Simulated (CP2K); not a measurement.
# Core excitations of ethynylcyclopropane

Wanted: line positions and strengths at the C K edge of ethynylcyclopropane.

Calculated with CP2K 2026.2; linear-response TDDFT with core-valence separation, all-electron GAPW.

### Step 1. Set-up

Bond lengths: C1–C2 1.200 Å, C2–C3 1.433 Å, C3–C4 1.506 Å, C3–C5 1.506 Å, C4–C5 1.501 Å, C1–H6 1.065 Å, C3–H7 1.086 Å, C4–H8 1.084 Å, C4–H9 1.084 Å, C5–H10 1.084 Å, C5–H11 1.084 Å. Angles: C1–C2–C3 179.9°, C2–C1–H6 179.9°, C2–C3–C4 118.7°, C2–C3–C5 118.7°, C2–C3–H7 115.3°, C4–C3–C5 59.8°, C4–C3–H7 116.6°, C5–C3–H7 116.6°, C3–C4–C5 60.1°, C3–C4–H8 118.8°, C3–C4–H9 117.7°, C5–C4–H8 117.9°, C5–C4–H9 118.0°, H8–C4–H9 114.0°.

### Step 2. Geometry

The start structure is a rough guess, built from the bonding pattern.

The input, run.inp:

```
&GLOBAL
  PROJECT mol
  RUN_TYPE GEO_OPT
  PRINT_LEVEL LOW
  PREFERRED_DIAG_LIBRARY SCALAPACK
&END GLOBAL
&MOTION
  &GEO_OPT
    OPTIMIZER BFGS
    MAX_ITER 60
    MAX_FORCE 6.0E-4
    MAX_DR 6.0E-3
    RMS_DR 3.0E-3
  &END GEO_OPT
&END MOTION
&FORCE_EVAL
  &DFT
    BASIS_SET_FILE_NAME BASIS_MOLOPT_UZH
    POTENTIAL_FILE_NAME POTENTIAL_UZH
    CHARGE 0
    &MGRID
      CUTOFF 320
      REL_CUTOFF 40
    &END MGRID
    &SCF
      EPS_SCF 1.0E-6
      MAX_SCF 60
    &END SCF
    &XC
      &XC_FUNCTIONAL PBE
      &END XC_FUNCTIONAL
    &END XC
  &END DFT
  &SUBSYS
    &CELL
      ABC 13 13 13
      PERIODIC XYZ
    &END CELL
    &TOPOLOGY
      &CENTER_COORDINATES
      &END CENTER_COORDINATES
    &END TOPOLOGY
    &COORD
      C     2.493100   -0.149400    0.044900
      C     1.324100   -0.076000    0.307700
      C    -0.070900    0.011600    0.624700
      C    -1.060900   -0.691200   -0.266800
      C    -0.970800    0.806900   -0.284300
      H     3.530100   -0.214500   -0.189300
      H    -0.305700    0.038100    1.685000
      H    -0.693000   -1.231600   -1.131900
      H    -1.927700   -1.144100    0.200400
      H    -1.776400    1.371200    0.171000
      H    -0.542000    1.279100   -1.161300
    &END COORD
    &KIND C
      BASIS_SET TZV2P-MOLOPT-PBE-GTH-q4
      POTENTIAL GTH-PBE-q4
    &END KIND
    &KIND H
      BASIS_SET TZV2P-MOLOPT-PBE-GTH-q1
      POTENTIAL GTH-PBE-q1
    &END KIND
  &END SUBSYS
&END FORCE_EVAL
```

Command:

```bash
> OMP_NUM_THREADS=2 cp2k.psmp -i run.inp -o run.out
```

Numbers of over 12 decimals in the logs are rounded to 6 here.

Log:

```text
 [... set-up and first SCF ...]
    15 DIIS/Diag.  0.20E-06    1.4     0.00000023       -31.8996280445 -1.23E-12
  *** SCF run converged in    15 steps ***
  Electronic density on regular grids:        -25.9999999999        0.0000000001
  Core density on regular grids:               25.9999999979       -0.0000000021
  Total charge density on r-space grids:       -0.0000000019
  Total charge density g-space grids:          -0.0000000019
  Overlap energy of the core charge distribution:               1.78545e-05
[...]
Total charge density on r-space grids:       -0.0000000019
  Total charge density g-space grids:          -0.0000000019
  Overlap energy of the core charge distribution:               1.38622e-05
  Self energy of the core charge distribution:                -75.096402
  Core Hamiltonian energy:                                     23.729714
  Hartree energy:                                              30.245214
  Exchange-correlation energy:                                -10.779304
  Total energy:                                               -31.900766
 ENERGY| Total FORCE_EVAL ( QS ) energy [hartree]            -31.900766
```

Wall time 1.9 min (2 threads of Arm Neoverse V1, shared host); peak memory 1.2 GiB.

The optimisation converged. Bond lengths (Å): C1–C2 1.214, C2–C3 1.436, C3–C4 1.526, C3–C5 1.526, C4–C5 1.503, C–H 1.069 to 1.091.

### Step 3. C K edge, PBEh(45%), aug-cc-pVDZ

One atom of each bonding pattern is excited: C1 (bonded to C and H), C2 (bonded to 2 C), C3 (bonded to 3 C and H) and C4 (bonded to 2 C and 2 H), counted 2 times.

The input, run.inp:

```
&GLOBAL
  PROJECT mol
  RUN_TYPE ENERGY
  PRINT_LEVEL LOW
  PREFERRED_DIAG_LIBRARY SCALAPACK
&END GLOBAL
&FORCE_EVAL
  &DFT
    BASIS_SET_FILE_NAME EMSL_BASIS_SETS
    POTENTIAL_FILE_NAME POTENTIAL
    AUTO_BASIS RI_XAS MEDIUM
    CHARGE 0
    &MGRID
      CUTOFF 300
      REL_CUTOFF 50
      NGRIDS 5
    &END MGRID
    &QS
      METHOD GAPW
    &END QS
    &POISSON
      PERIODIC NONE
      PSOLVER WAVELET
    &END POISSON
    &SCF
      SCF_GUESS ATOMIC
      EPS_SCF 1.0E-07
      MAX_SCF 60
    &END SCF
    &XC
      &XC_FUNCTIONAL
        &HYB_GGA_XC_PBEH
          _BETA 0.45
        &END HYB_GGA_XC_PBEH
      &END XC_FUNCTIONAL
      &HF
        FRACTION 0.45
        &MEMORY
          MAX_MEMORY 4800
        &END MEMORY
      &END HF
    &END XC
    &XAS_TDP
      &DONOR_STATES
        DEFINE_EXCITED BY_INDEX
        ATOM_LIST 1 2 3 4
        STATE_TYPES 1s 1s 1s 1s
        N_SEARCH 5
        LOCALIZE
      &END DONOR_STATES
      TAMM_DANCOFF T
      N_EXCITED 30
      GRID C 150 200
      &KERNEL
        RI_REGION 3
        &XC_FUNCTIONAL
          &HYB_GGA_XC_PBEH
            _BETA 0.45
          &END HYB_GGA_XC_PBEH
        &END XC_FUNCTIONAL
        &EXACT_EXCHANGE
          FRACTION 0.45
        &END EXACT_EXCHANGE
      &END KERNEL
    &END XAS_TDP
    &LOCALIZE
    &END LOCALIZE
  &END DFT
  &SUBSYS
    &CELL
      ABC 14 14 14
      PERIODIC NONE
    &END CELL
    &TOPOLOGY
      &CENTER_COORDINATES
      &END CENTER_COORDINATES
    &END TOPOLOGY
    &COORD
      C     2.513428   -0.148974    0.046307
      C     1.331774   -0.077089    0.315697
      C    -0.068888    0.010139    0.618684
      C    -1.084713   -0.691315   -0.279023
      C    -0.994318    0.808909   -0.295477
      H     3.553277   -0.214651   -0.193359
      H    -0.310662    0.037428    1.682182
      H    -0.685142   -1.237198   -1.130904
      H    -1.937838   -1.157202    0.211242
      H    -1.784067    1.385660    0.183096
      H    -0.532852    1.284294   -1.158446
    &END COORD
    &KIND C
      BASIS_SET aug-cc-pVDZ
      POTENTIAL ALL
    &END KIND
    &KIND H
      BASIS_SET aug-cc-pVDZ
      POTENTIAL ALL
    &END KIND
  &END SUBSYS
&END FORCE_EVAL
```

Log:

```text
[banner, memory and clock lines left out]
 [... set-up lines ...]
 [... banner ...]
 TOTAL NUMBERS AND MAXIMUM NUMBERS
  Total number of            - Atomic kinds:                                   2
                             - Atoms:                                         11
                             - Shell sets:                                    70
                             - Shells:                                        75
                             - Primitive Cartesian functions:                127
                             - Cartesian basis functions:                    179
                             - Spherical basis functions:                    169
  Maximum angular momentum of the orbital basis functions:                     2
 SCF PARAMETERS         Density guess:                                    ATOMIC
                        max_scf:                                              60
                        max_scf_history:                                       0
                        max_diis:                                              4
                        eps_scf:                                        1.00E-07
                        eps_scf_history:                                0.00E+00
                        eps_diis:                                       1.00E-01
                        eps_eigval:                                     1.00E-05
                        level_shift [a.u.]:                             0.000000
                        Mixing method:                           DIRECT_P_MIXING
                        No outer SCF
 Extrapolation method: initial_guess
 Number of electrons:                                                         36
 Number of occupied orbitals:                                                 18
 Number of molecular orbitals:                                                18
 Number of orbital functions:                                                169
 Number of independent orbital functions:                                    169
 SCF WAVEFUNCTION OPTIMIZATION
  Step     Update method      Time    Convergence         Total energy    Change
     1 P_Mix/Diag. 0.40E+00   12.1     3.66868345      -195.2657377391 -1.95E+02
     2 P_Mix/Diag. 0.40E+00    3.6     2.12979397      -194.5045792126  7.61E-01
     3 P_Mix/Diag. 0.40E+00    3.7     1.27036449      -194.1662099034  3.38E-01
     4 P_Mix/Diag. 0.40E+00    3.5     0.76947769      -194.0092725324  1.57E-01
     5 P_Mix/Diag. 0.40E+00    3.6     0.46879706      -193.9322963405  7.70E-02
     6 P_Mix/Diag. 0.40E+00    3.5     0.28643352      -193.8924745372  3.98E-02
     7 P_Mix/Diag. 0.40E+00    3.5     0.17520290      -193.8709403479  2.15E-02
     8 P_Mix/Diag. 0.40E+00    3.5     0.10729336      -193.8588972456  1.20E-02
     9 P_Mix/Diag. 0.40E+00    3.6     0.06831956      -193.8519992795  6.90E-03
    10 DIIS/Diag.  0.83E-03    3.6     0.04814321      -193.8479837278  4.02E-03
    11 DIIS/Diag.  0.53E-04    3.7     0.00008654      -193.8421493316  5.83E-03
    12 DIIS/Diag.  0.34E-04    3.6     0.00005435      -193.8421493360 -4.41E-09
    13 DIIS/Diag.  0.13E-04    3.5     0.00002590      -193.8421493372 -1.17E-09
    14 DIIS/Diag.  0.58E-05    3.6     0.00000607      -193.8421493375 -2.75E-10
    15 DIIS/Diag.  0.41E-05    3.5     0.00000330      -193.8421493375 -2.05E-11
    16 DIIS/Diag.  0.23E-05    3.6     0.00000143      -193.8421493375 -4.75E-12
    17 DIIS/Diag.  0.78E-06    3.5     0.00000046      -193.8421493375 -1.08E-12
    18 DIIS/Diag.  0.44E-07    3.6     0.00000008      -193.8421493375 -1.71E-13
  *** SCF run converged in    18 steps ***
  Electronic density on regular grids:        -26.6588987099        9.3411012901
  Core density on regular grids:               36.0000000000       -0.0000000000
  Hard and soft densities (Lebedev):         -209.3483144405     -200.0072128063
  Total Rho_soft + Rho1_hard - Rho1_soft      -36.0000003441
  Total charge density (r-space):              -0.0000003441
  Total Rho_soft + Rho0_soft (g-space):        -0.0000004000
  Overlap energy of the core charge distribution:               5.865e-05
  Self energy of the core charge distribution:               -154.026577
  Core Hamiltonian energy:                                    -33.898487
  Hartree energy:                                              63.073969
  Exchange-correlation energy:                                 -6.615876
  Hartree-Fock Exchange energy:                               -12.589848
  GAPW| Exc from hard and soft atomic rho1:                    -9.872909
  GAPW| local Eh = 1 center integrals:                        -39.912479
  Total energy:                                              -193.842149
  !===========================================================================!
  !                              XAS TDP                                      !
  !    Starting TDDFPT driven X-rays absorption spectroscopy calculations     !
  !===========================================================================!
  # Create and initialize the XAS_TDP environment
 LOCALIZE| The spread relative to a set of orbitals is computed
 LOCALIZE| Orbitals to be localized: Those with index between          1 and        5
 LOCALIZE| Spread defined by the Berry phase operator
 LOCALIZE| Optimal unitary transformation generated by Jacobi algorithm
  XAS_TDP| Reference calculation: Restricted Closed-Shell Kohn-Sham
  XAS_TDP| Tamm-Dancoff Approximation (TDA): On
  XAS_TDP| Transition Dipole Representation: VELOCITY
  XAS_TDP| EPS_PGF_XAS: 1.0E-05 (= EPS_PGF_ORB)
  XAS_TDP| EPS_FILTER: 1.0E-10
  XAS_TDP| Radial Grid(s) Info: Kind,  na,  nr
                                   C, 150, 200
  XAS_TDP| RI Region's Radius:  3.00 Ang
  XAS_TDP| XC Kernel Functional(s) used for the kernel:
 [... set-up lines ...]
  XAS_TDP| Exact Exchange Kernel: Yes
  EXACT_EXCHANGE| Scale: 0.450
  EXACT_EXCHANGE| Potential : Coulomb
  EXACT_EXCHANGE| EPS_SCREENING: 1.0E-08
  XAS_TDP| Overlap matrix occupation:  1.00
  # Localizing core orbitals for better identification
    Spread Functional     sum_in -w_i ln(|z_in|^2)    sum_in w_i(1-|z_in|^2)
                          sum_in w_i(1-|z_in|^2)/n
    Initial Spread (Berry) :                 4.6681613793        4.4359778584
                                             0.8871955717
    Localization by iterative Jacobi rotation
    Localization  for spin   1 converged in      2 iterations
    Spread Functional     sum_in -w_i ln(|z_in|^2)    sum_in w_i(1-|z_in|^2)
                          sum_in w_i(1-|z_in|^2)/n
    Total Spread (Berry) :                   0.4922877090        0.4918323490
                                             0.0983664698
  # Diagonalize localized MOs wrt the KS matrix in the subspace of each excited
    atom for better donor state identification.
  # Assign the relevant subset of the    5  lowest energy MOs to excited atoms
                    Associated    Associated        Distance to   MO spread (Ang^2)
  Spin  MO index    atom index     atom kind    MO center (Ang)   -w_i ln(|z_ij|^2)
     1         1             3             C          6.650E-05           2.757E-02
     1         2             4             C          8.635E-05           2.757E-02
     1         4             2             C          2.239E-05           2.758E-02
     1         5             1             C          2.877E-05           2.758E-02
  # Integrating the xc kernel on the atomic grids ...
      Excited atom, natoms in RI_REGION:
                 1                    4
                 2                    9
                 3                   10
                 4                    9
  # Computing the RI 3-center Coulomb integrals ...
  # Computing the RI 3-center Exchange integrals for batch    1(/   2) of 2 atoms of kind: C
  # Start of calculations for donor state of type 1s for atom   2 of kind C
    The following localized MO(s) have been associated with the donor state(s)
    based on the overlap with the components of a minimal STO basis:
                                             Spin   MO index     overlap(sum)
                                                1          4          0.98501
    The next best overlap for spin 1 is 0.00000 for MO with index    1
    Mulliken population analysis retricted to the associated MO(s) yields:
                                                  Spin  MO index     charge
                                                     1         4      0.984
    Calculations done:
    First singlet XAS excitation energy (eV):                282.218179
  # Start of calculations for donor state of type 1s for atom   3 of kind C
    The following localized MO(s) have been associated with the donor state(s)
    based on the overlap with the components of a minimal STO basis:
                                             Spin   MO index     overlap(sum)
                                                1          1          0.98617
    The next best overlap for spin 1 is 0.00000 for MO with index    1
    Mulliken population analysis retricted to the associated MO(s) yields:
                                                  Spin  MO index     charge
                                                     1         1      0.985
    Calculations done:
    First singlet XAS excitation energy (eV):                284.594484
  # Computing the RI 3-center Exchange integrals for batch    2(/   2) of 2 atoms of kind: C
  # Start of calculations for donor state of type 1s for atom   1 of kind C
    The following localized MO(s) have been associated with the donor state(s)
    based on the overlap with the components of a minimal STO basis:
                                             Spin   MO index     overlap(sum)
                                                1          5          0.98053
    The next best overlap for spin 1 is 0.00000 for MO with index    1
    Mulliken population analysis retricted to the associated MO(s) yields:
                                                  Spin  MO index     charge
                                                     1         5      0.979
    Calculations done:
    First singlet XAS excitation energy (eV):                281.944705
  # Start of calculations for donor state of type 1s for atom   4 of kind C
    The following localized MO(s) have been associated with the donor state(s)
    based on the overlap with the components of a minimal STO basis:
                                             Spin   MO index     overlap(sum)
                                                1          2          0.99148
    The next best overlap for spin 1 is 0.00000 for MO with index    1
    Mulliken population analysis retricted to the associated MO(s) yields:
                                                  Spin  MO index     charge
                                                     1         2      0.991
    Calculations done:
    First singlet XAS excitation energy (eV):                284.226147
  !===========================================================================!
  !     End of TDDFPT driven X-rays absorption spectroscopy calculations      !
  !===========================================================================!
 ENERGY| Total FORCE_EVAL ( QS ) energy [hartree]           -193.842149
```

Wall time 93 s (2 threads); peak memory 1.9 GiB.

169 basis functions. The leading line of an atom is its first one with 35 % of the strongest within 2.5 eV of its lowest line over the strength cut. The first lines with a strength over 0.0015, states within 0.01 eV together:

```tsv
atom	energy (eV)	states	strength, one atom
C1 (bonded to C and H)	281.94	1	0.0474
	282.22	1	0.0445
	284.10	1	0.0046
	284.70	1	0.0049
	284.99	1	0.0024
	285.12	1	0.0019
	285.32	1	0.0017
C2 (bonded to 2 C)	282.22	1	0.0499
	282.35	1	0.0513
	285.73	1	0.0028
	287.65	1	0.0025
	287.68	1	0.0030
	288.32	1	0.0021
	288.70	1	0.0023
C3 (bonded to 3 C and H)	284.59	1	0.0106
	284.84	1	0.0139
	285.70	1	0.0050
	285.95	1	0.0023
	286.84	1	0.0251
	287.13	1	0.0021
	287.21	1	0.0075
C4 (bonded to 2 C and 2 H), 2 alike	284.23	1	0.0093
	284.36	1	0.0332
	284.68	1	0.0134
	285.35	1	0.0033
	285.82	1	0.0032
	286.10	1	0.0026
	286.31	1	0.0034
```

On this uncorrected scale the thresholds (GW2X ionisation energy less its shift, from the run below) lie at C1 285.7, C2 286.1, C3 286.8 and C4 286.3 eV; lines above them are discretised continuum.

Broadened with Gaussians of full width 0.5 eV, alike atoms added (oscillator strength per eV; rows of zeros left out):

```tsv
E (eV)	sum	C1	C2	C3
281.50	0.011	0.010	0.000	0.000
281.75	0.076	0.066	0.010	0.000
282.00	0.215	0.135	0.080	0.000
282.25	0.293	0.114	0.178	0.000
282.50	0.152	0.038	0.114	0.000
282.75	0.024	0.004	0.021	0.000
283.00	0.001	0.000	0.001	0.000
283.75	0.007	0.002	0.000	0.000
284.00	0.059	0.008	0.000	0.000
284.25	0.165	0.008	0.000	0.006
284.50	0.184	0.008	0.001	0.025
284.75	0.125	0.012	0.002	0.039
285.00	0.059	0.012	0.001	0.023
285.25	0.034	0.009	0.004	0.006
285.50	0.034	0.005	0.006	0.008
285.75	0.048	0.013	0.006	0.013
286.00	0.055	0.020	0.003	0.009
286.25	0.053	0.014	0.003	0.004
286.50	0.073	0.006	0.003	0.014
286.75	0.121	0.005	0.003	0.046
287.00	0.129	0.011	0.004	0.051
287.25	0.090	0.010	0.006	0.037
287.50	0.074	0.006	0.011	0.026
287.75	0.057	0.005	0.012	0.012
288.00	0.043	0.002	0.007	0.014
288.25	0.048	0.001	0.006	0.018
288.50	0.050	0.001	0.007	0.020
288.75	0.074	0.002	0.015	0.023
289.00	0.109	0.004	0.024	0.016
289.25	0.101	0.005	0.020	0.024
289.50	0.078	0.004	0.011	0.038
289.75	0.059	0.005	0.004	0.035
290.00	0.028	0.002	0.002	0.018
```

(Part 1 of 2 ends here.)

[Banner, clock and machine lines of the logs are left out without a mark of their own.]

[Logs are printed without paths, hosts, clocks, repeated set-up lines and the standing remarks that a program may print on its own settings, such as how far it seeks lower states.]

[Hosts, paths, dates, database ids (printed as entryN), source tags and the programs' standing remarks are cut or masked in the printed files.]
